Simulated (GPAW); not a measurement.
# S K-edge XANES of zinc-blende (ZnS)₁₋ₓ(CdS)ₓ at x = 0.25

Aim: the S K edge in zinc-blende (ZnS)₁₋ₓ(CdS)ₓ at x = 0.25, one member of a composition series.

Calculated with GPAW 26.7.0; X-ray absorption from dipole matrix elements to empty bands, plane-wave PAW PBE.

## 1. Set-up

The cell holds 16 atoms: 6 Zn, 8 S and 2 Cd. Cell: a = 7.796 Å, b = 7.796 Å, c = 7.796 Å, α = 60.0°, β = 60.0°, γ = 60.0°. 16-atom zinc-blende cell, 2 of 8 Zn sites taken by Cd at random, lattice constants typed for the ends and interpolated (Vegard).

## 2. Relaxation

Bond lengths around the absorber set the edge shape, so the atoms are relaxed before any spectrum.

File relax.py:

```python
import numpy as np
from ase import Atoms
from ase.parallel import parprint, paropen
from gpaw import GPAW, PW, FermiDirac, Mixer, MixerDif, setup_paths
from ase.optimize import BFGS

atoms = Atoms('ZnSZnSZnSCdSZnSZnSZnSCdS',
    cell=[[0, 5.5125, 5.5125],
     [5.5125, 0, 5.5125],
     [5.5125, 5.5125, 0]],
    scaled_positions=[[0.000799, 0.999272, 0.99847],
     [0.124977, 0.123802, 0.124506],
     [0.997465, 0.003091, 0.502446],
     [0.126461, 0.123094, 0.619678],
     [0.999884, 0.502317, 0.998362],
     [0.123634, 0.625187, 0.124112],
     [0.000339, 0.498441, 0.499117],
     [0.127346, 0.627455, 0.62661],
     [0.499537, 0.998605, 0.998683],
     [0.626655, 0.12382, 0.12153],
     [0.501063, 0.999402, 0.500775],
     [0.62421, 0.122845, 0.622294],
     [0.497035, 0.501413, 0.002455],
     [0.625334, 0.621503, 0.128026],
     [0.499362, 0.498814, 0.501451],
     [0.62516, 0.620359, 0.625036]],
    pbc=True)
atoms.calc = GPAW(legacy_gpaw=True, mode=PW(400, force_complex_dtype=True), xc='PBE', setups={},
    kpts={'size': (3, 3, 3), 'gamma': True}, occupations=FermiDirac(0.08),
    charge=0, mixer=Mixer(0.1, 5, 50), maxiter=150,
    convergence={'density': 0.0001, 'eigenstates': 1e-6}, txt='relax.txt')
steps = []
opt = BFGS(atoms, logfile='-')
opt.attach(lambda: steps.append([atoms.get_potential_energy(), float(np.linalg.norm(atoms.get_forces(), axis=1).max())]))
done = opt.run(fmax=0.05, steps=30)
out = dict(done=bool(done), steps=steps, frac=atoms.get_scaled_positions().tolist())
import json
with paropen('out.json', 'w') as f:
    json.dump(out, f)
```

The run is started by

```console
> OMP_NUM_THREADS=1 mpirun -n 4 gpaw python relax.py
```

Numbers of over 12 decimals in the logs are rounded to 6 here.

Log:

```text
Input parameters:
  convergence: {density: 0.0001,
                eigenstates: 1e-06}
  kpts: {gamma: True,
         size: (3, 3, 3)}
  maxiter: 150
  mixer: {backend: pulay,
          beta: 0.1,
          method: separate,
          nmaxold: 5,
          weight: 50}
  mode: {ecut: 400.0,
         force_complex_dtype: True,
         name: pw}
  occupations: {fixmagmom: False,
                name: fermi-dirac,
[...]
15 S    -0.02503    0.00438    0.00955
Step     Time          Energy          fmax
BFGS:    0 01:56:23      -52.669004        2.098302
BFGS:    1 01:56:49      -52.893302        1.675319
BFGS:    2 01:57:21      -53.282105        0.226317
BFGS:    3 01:57:45      -53.290701        0.214174
BFGS:    4 01:58:05      -53.294413        0.161391
BFGS:    5 01:58:32      -53.300200        0.067673
BFGS:    6 01:58:52      -53.301109        0.053962
BFGS:    7 01:59:08      -53.301315        0.044884
[key lines of the parts left out:]
Converged after 5 iterations.
Dipole moment: (-29.611479, -26.923491, -26.943107) |e|*Ang
Free energy:    -53.301315
Fermi level: 4.68419
```

Run time: 3.6 min. Hardware: 4 MPI ranks of Intel Xeon at 2.60GHz (Ice Lake), shared host; peak memory 0.37 GiB.

In 7 steps the energy fell by 632 meV (energies extrapolated to zero smearing) and the largest force to 0.045 eV/Å. Atom 16 (S; the text counts from 1, the script from 0) is among those that moved most, by 0.16 Å.

## 3. The field without a hole

The ground state comes first: it tells whether the system has a gap, which decides how the excited electron is treated.

File scf.py:

```python
import numpy as np
from ase import Atoms
from ase.parallel import parprint, paropen
from gpaw import GPAW, PW, FermiDirac, Mixer, MixerDif, setup_paths
from gpaw.test import gen
setup_paths.insert(0, '.')
gen('S', name='nch1s', xcname='PBE', corehole=(1, 0, 0), write_xml=True)
from gpaw.mpi import world
world.barrier()

atoms = Atoms('ZnSZnSZnSCdSZnSZnSZnSCdS',
    cell=[[0, 5.5125, 5.5125],
     [5.5125, 0, 5.5125],
     [5.5125, 5.5125, 0]],
    scaled_positions=[[0.9998594, 0.00075, 0.9984545],
     [0.1243513, 0.1251575, 0.1243739],
     [0.9986238, 0.0030415, 0.4977733],
     [0.132388, 0.1064383, 0.6290051],
     [0.9997849, 0.498344, 0.0014661],
     [0.1305435, 0.6307761, 0.1068498],
     [0.0025263, 0.4979731, 0.49853],
     [0.1118077, 0.6390541, 0.637732],
     [0.499048, 0.9989721, 0.0001076],
     [0.6249732, 0.1244244, 0.1236565],
     [0.5013297, 0.999201, 0.4965245],
     [0.6305451, 0.1052036, 0.6303717],
     [0.4987889, 0.4980188, 0.0027808],
     [0.6310088, 0.6294278, 0.1076138],
     [0.5011559, 0.496756, 0.4995685],
     [0.6126135, 0.635769, 0.6385569]],
    pbc=True)
atoms.calc = calc = GPAW(legacy_gpaw=True, mode=PW(400, force_complex_dtype=True), xc='PBE', setups={3: 'nch1s'},
    kpts={'size': (3, 3, 3), 'gamma': True}, occupations=FermiDirac(0.05),
    charge=0, mixer=Mixer(0.1, 5, 50), maxiter=150,
    convergence={'density': 0.0001, 'eigenstates': 1e-6}, txt='scf.txt')
energy = atoms.get_potential_energy() + calc.get_reference_energy()
ef = calc.get_fermi_level()
out = dict(energy=energy, fermi=ef, forces=atoms.get_forces().tolist())
parprint(f'all-electron energy {energy:.4f} eV, Fermi level {ef:.4f} eV')
ev = np.array([[calc.get_eigenvalues(k, s) for k in range(len(calc.get_ibz_k_points()))] for s in range(calc.get_number_of_spins())])
out['homo'], out['lumo'], out['counts'] = ev[ev < ef].max(), ev[ev > ef].min(), sorted(set((ev < ef).sum((0, 2)).tolist()))
out['filled'] = (ev[:, 0] < ef).sum(1).tolist()
import json
with paropen('out.json', 'w') as f:
    json.dump(out, f)
```

The run is started by

```console
> OMP_NUM_THREADS=1 mpirun -n 4 gpaw python scf.py
```

Log:

```text
Input parameters:
  convergence: {density: 0.0001,
                eigenstates: 1e-06}
  kpts: {gamma: True,
         size: (3, 3, 3)}
  maxiter: 150
  mixer: {backend: pulay,
          beta: 0.1,
          method: separate,
          nmaxold: 5,
          weight: 50}
  mode: {ecut: 400.0,
         force_complex_dtype: True,
         name: pw}
  occupations: {fixmagmom: False,
                name: fermi-dirac,
                width: 0.05}
  setups: {3: nch1s}
  xc: PBE

Initialize ...

[... PAW data sets ...]

Reference energy: -684375.156072  # eV

Spin-paired calculation

[... convergence settings ...]
Symmetries present (total): 1
  [... symmetry matrices ...]

27 k-points: 3 x 3 x 3 Monkhorst-Pack grid
14 k-points in the irreducible part of the Brillouin zone
       k-points in crystal coordinates                weights
   0:     0.00000000    0.00000000    0.00000000          1/27
   1:     0.00000000    0.00000000    0.33333333          2/27
   2:     0.00000000    0.33333333   -0.33333333          2/27
   3:     0.00000000    0.33333333    0.00000000          2/27
   4:     0.00000000    0.33333333    0.33333333          2/27
   5:     0.33333333   -0.33333333   -0.33333333          2/27
   6:     0.33333333   -0.33333333    0.00000000          2/27
   7:     0.33333333   -0.33333333    0.33333333          2/27
   8:     0.33333333    0.00000000   -0.33333333          2/27
   9:     0.33333333    0.00000000    0.00000000          2/27
          ...
  13:     0.33333333    0.33333333    0.33333333          2/27

Wave functions: Plane wave expansion
  Cutoff energy: 400.000 eV
  Number of coefficients (min, max): 6051, 6108
  Pulay-stress correction: 0.000000 eV/Ang^3 (de/decut=0.000000)
  Using FFTW library
  Wavefunction extrapolation:
    Improved wavefunction reuse through dual PAW basis

Occupation numbers: Fermi-Dirac:
  width: 0.0500  # eV

Eigensolver
   Davidson(niter=2)

Densities:
  Coarse grid: 36*36*36 grid
  Fine grid: 72*72*72 grid
  Total Charge: 0.000000

Density mixing:
  Method: separate
  Backend: pulay
  Linear mixing parameter: 0.1
  old densities: 5
  Width of damping distribution: 1.1
  Damping of long wavelength oscillations: 50

[... Hamiltonian set-up ...]
Number of atoms: 16
Number of atomic orbitals: 104
Number of bands in calculation: 91
Number of valence electrons: 144
Bands to converge: occupied

... initialized

Initializing position-dependent things.

Density initialized from atomic densities
Creating initial wave functions:
  91 bands from LCAO basis set

             Zn        Zn  Zn
               Zn Zn    S
               S
                    Cd
                 S
         S Zn          S

              S
                  Cd
               S
       S

Atomic positions and initial magnetic moments

Positions:
   0 Zn     5.508115   11.015705    5.515859    ( 0.0000,  0.0000,  0.0000)
   1 S      1.375542    1.371098    1.375417    ( 0.0000,  0.0000,  0.0000)
   2 Zn     2.760742    8.248889    5.521680    ( 0.0000,  0.0000,  0.0000)
   3 S      4.054132    4.197179    1.316530    ( 0.0000,  0.0000,  0.0000)
   4 Zn     2.755203    5.519396    8.258436    ( 0.0000,  0.0000,  0.0000)
   5 S      4.066163    1.308631    4.196774    ( 0.0000,  0.0000,  0.0000)
   6 Cd     5.493223    2.762073    2.759003    ( 0.0000,  0.0000,  0.0000)
[...]
13 S      4.062942    4.071657    6.948157    ( 0.0000,  0.0000,  0.0000)
  14 Cd     5.492239    5.516493    5.500989    ( 0.0000,  0.0000,  0.0000)
  15 S      7.024722    6.897077    6.881709    ( 0.0000,  0.0000,  0.0000)

Unit cell:
           periodic     x           y           z      points  spacing
  1. axis:    yes    0.000000    5.512500    5.512500    36     0.1768
  2. axis:    yes    5.512500    0.000000    5.512500    36     0.1768
  3. axis:    yes    5.512500    5.512500    0.000000    36     0.1768

  Lengths:   7.795852   7.795852   7.795852
  Angles:   60.000000  60.000000  60.000000

Effective grid spacing dv^(1/3) = 0.1929

iter:   1   -55.498675
iter:   2   -54.984546   -0.44  -1.15
iter:   3   -53.311687   -1.06  -1.23
iter:   4   -53.377261   -1.87  -1.58
iter:   5   -53.842832   -1.47  -1.62
iter:   6   -53.375285   -2.38  -2.02
iter:   7   -53.362747   -1.82  -2.41
iter:   8   -53.301088   -2.96  -2.58
iter:   9   -53.300946c  -3.81  -3.20
iter:  10   -53.301215c  -4.79  -3.27
iter:  11   -53.301189c  -4.78  -3.34
iter:  12   -53.301116c  -4.64  -3.55
iter:  13   -53.301013c  -5.52  -3.83
iter:  14   -53.301013c  -6.14c -4.12c

Converged after 14 iterations.

Dipole moment: (-29.612637, -26.924588, -26.944247) |e|*Ang

Energy contributions relative to reference atoms: (reference = -684375.156072)

Kinetic:       +110.068619
Potential:      -95.266759
External:        +0.000000
XC:             -68.635992
Entropy (-ST):   -0.000000
Local:           +0.533120
SIC:             +0.000000
--------------------------
Free energy:    -53.301013
Extrapolated:   -53.301013

Showing only first 2 kpts
 Kpt  Band  Eigenvalues  Occupancy
  0    70      3.74855    2.00000
  0    71      3.80926    2.00000
  0    72      5.47797    0.00000
  0    73      6.78989    0.00000

  1    70      3.54570    2.00000
  1    71      3.60321    2.00000
  1    72      6.58141    0.00000
  1    73      7.02154    0.00000

Fermi level: 4.65641

Gap: 1.669 eV
Transition (v -> c):
  (s=0, k=0, n=71, [0.00, 0.00, 0.00]) -> (s=0, k=0, n=72, [0.00, 0.00, 0.00])
No difference between direct/indirect transitions

Forces in eV/Ang:
  0 Zn    0.01350    0.00711   -0.01102
  1 S    -0.00104    0.00113   -0.00097
  2 Zn   -0.01409   -0.00203    0.00829
  3 S     0.00963    0.00225   -0.01167
  4 Zn    0.00143    0.00326   -0.01080
  5 S     0.00180   -0.00278    0.00858
  6 Cd    0.01294   -0.00402    0.00064
[...]
13 S     0.00318   -0.00725    0.00050
 14 Cd   -0.00796   -0.00373    0.00469
 15 S    -0.01564    0.00275    0.00966
Scalar-relativistic atomic PBE calculation for S (Sulfur, Z=16)
Core hole in 1s state (1s occupation: 2.0)
450 radial gridpoints.
|------------------------------------------------|
|------------------------------------------------|
[... the atom generator's iteration count ...]

Energy contributions:
-------------------------
Kinetic:     +400.475044
XC:           -25.464799
Potential:   -774.020431
-------------------------
Total:       -399.010186

state      eigenvalue         ekin         rmax
-----------------------------------------------
1s^2.0 :   -88.400017   122.217219        0.063
2s^2.0 :    -7.779192    18.562705        0.388
2p^6.0 :    -5.751522    17.633089        0.326
3s^2.0 :    -0.634076     2.729428        1.412
3p^4.0 :    -0.257545     1.914451        1.605
-----------------------------------------------
(units: Bohr and Hartree)

Generating PAW setup
Kinetic energy of the core from tauc = 388.453022
Cutoffs:
rc(s)=1.840
rc(p)=1.850
rc(d)=1.700
rc(vbar)=1.720
rc(comp)=1.430
rc(nct)=1.850

Kinetic energy of the core states: 387.358382
Charge: 0.0
Core electrons: 10.0
Valence electrons: 6.0
Pseudo-core charge: 0.058697
Shape function alpha=4.890
Pseudo-electron charge 6.443685
state    eigenvalue         norm
--------------------------------
3s(2) :    -0.634076     1.192540
*s    :     0.365924
3p(4) :    -0.257545     0.999977
*p    :     0.742455
*d    :     0.000000
--------------------------------

Diagonalizing with gridspacing h=0.050

state   all-electron     PAW
-------------------------------
3s:      -0.634076    -0.634693
3p:      -0.257545    -0.257957
*d:                    0.042231
*f:                    0.074234
-------------------------------
all-electron energy -684428.4571 eV, Fermi level 4.6564 eV
```

Elapsed: 52 s, on 4 MPI ranks; peak memory 0.35 GiB; 3.4 min of CPU time.

The mesh shows a gap of 1.67 eV. The excited electron is kept all the same, so that all members of the series, with or without a gap, are treated alike.

## 4. Cell without a hole, the energy reference

The photon energy needs a difference of total energies, so the cell and mesh of the coming hole run are first run without a hole.

scf.py: that of step 3 with these lines changed.

```diff
@@ -32,3 +32,3 @@
 atoms.calc = calc = GPAW(legacy_gpaw=True, mode=PW(400, force_complex_dtype=True), xc='PBE', setups={3: 'nch1s'},
-    kpts={'size': (3, 3, 3), 'gamma': True}, occupations=FermiDirac(0.05),
+    kpts={'size': (3, 3, 3), 'gamma': True}, occupations=FermiDirac(0.02),
     charge=0, mixer=Mixer(0.1, 5, 50), maxiter=150,
```

Log:

```text
Input parameters:
  convergence: {density: 0.0001,
                eigenstates: 1e-06}
  kpts: {gamma: True,
         size: (3, 3, 3)}
  maxiter: 150
  mixer: {backend: pulay,
          beta: 0.1,
          method: separate,
          nmaxold: 5,
          weight: 50}
  mode: {ecut: 400.0,
         force_complex_dtype: True,
         name: pw}
  occupations: {fixmagmom: False,
                name: fermi-dirac,
[...]
3s(2) :    -0.634076     1.192540
*s    :     0.365924
3p(4) :    -0.257545     0.999977
*p    :     0.742455
*d    :     0.000000
--------------------------------

Diagonalizing with gridspacing h=0.050

state   all-electron     PAW
-------------------------------
3s:      -0.634076    -0.634693
3p:      -0.257545    -0.257957
*d:                    0.042231
*f:                    0.074234
-------------------------------
all-electron energy -684428.4571 eV, Fermi level 4.2440 eV
[key lines of the parts left out:]
Converged after 14 iterations.
Dipole moment: (-29.612637, -26.924588, -26.944247) |e|*Ang
Free energy:    -53.301013
Fermi level: 4.24396
```

It took 53 s on 4 MPI ranks; peak memory 0.35 GiB.

Reference energy: -684428.457 eV with the cores included.

(Part 1 of 3 ends here.)

[Banner, clock and machine lines of the logs are left out without a mark of their own.]

[Logs are printed without paths, hosts, clocks, repeated set-up lines and the standing remarks that a program may print on its own settings, such as how far it seeks lower states.]

[Hosts, paths, dates, database ids (printed as entryN), source tags and the programs' standing remarks are cut or masked in the printed files.]

[Lists of maxima count a maximum above −3 eV only where it reaches 4 % of the highest in the window and stands out from its surroundings by 2 % of it (1.5 % where it reaches 55 %); shoulders and weaker maxima are passed over, and of the rest the first, up to two pre-edge ones and the few strongest are named.]
